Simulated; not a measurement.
Computed results, one entry a study.

**Lattice dynamics of PbO (model cell, started as CsCl type)**

The structure is cubic, space group Pm-3m (No. 221). The conventional cell has a = 3.124 Å, b = 3.124 Å, c = 3.124 Å, α = 90.00°, β = 90.00°, γ = 90.00°. Nearest to Pb lie 8 O at 2.71 Å. Nearest to O lie 8 Pb at 2.71 Å. Farther neighbours and most contacts between anions are not listed.

```yaml
method: DFT LDA, scalar-relativistic, plane waves, PAW
program: unnamed code
settings_of_one_run: cutoff 420 eV, 12×12×12 k-mesh, 4×4×4 q-mesh, fixed occupations
cost: 5 runs, 2.5 min in all on 4 threads of Arm Neoverse V2, shared host (the runs of this entry)
notes: The structure was built from a prototype and need not be the compound’s stable phase. The program’s warnings: phonon interpolation lacks dipole term and vibrations at or below zero. Where the field response was not run the interpolation lacks the dipole term, so the LO-TO splitting is missing from branches, density of states and sums. Spin-orbit coupling is left out, which can matter for the heavy elements here. The starting cell was built on a prototype and not taken from a measurement, so the phase need not exist. These are harmonic frequencies at zero temperature: anharmonic shifts, linewidths and thermal expansion are left out.
space_group_after_relaxation_within_0p01_a: Pm-3m
volume_per_atom: 15.2 Å³
gap_on_the_k_mesh: 0.0758 eV
highest_optical_mode_at_the_zone_centre_no_lo_to_term: -208 cm⁻¹
lowest_optical_zone_centre_mode: -208 cm⁻¹
lowest_mode_on_the_q_mesh_acoustic_modes_at_gamma_apart: -208 cm⁻¹
highest_frequency_on_the_path_or_at_a_solved_wavevector: 384 cm⁻¹
imaginary_modes_on_the_4x4x4_q_mesh: yes
```

Modes are clearly imaginary (beyond 10i cm⁻¹) at 7 of the 10 irreducible wavevectors, most at Γ (207.9i cm⁻¹), so this structure is not a minimum of the energy. Without the field, the optical modes at Γ form one degenerate level at -208 cm⁻¹ (negative means imaginary).

[Logs are printed without paths, hosts, clocks, repeated set-up lines and the standing remarks that a program may print on its own settings, such as how far it seeks lower states.]

[Hosts, paths, dates, database ids (printed as entryN), source tags and the programs' standing remarks are cut or masked in the printed files.]
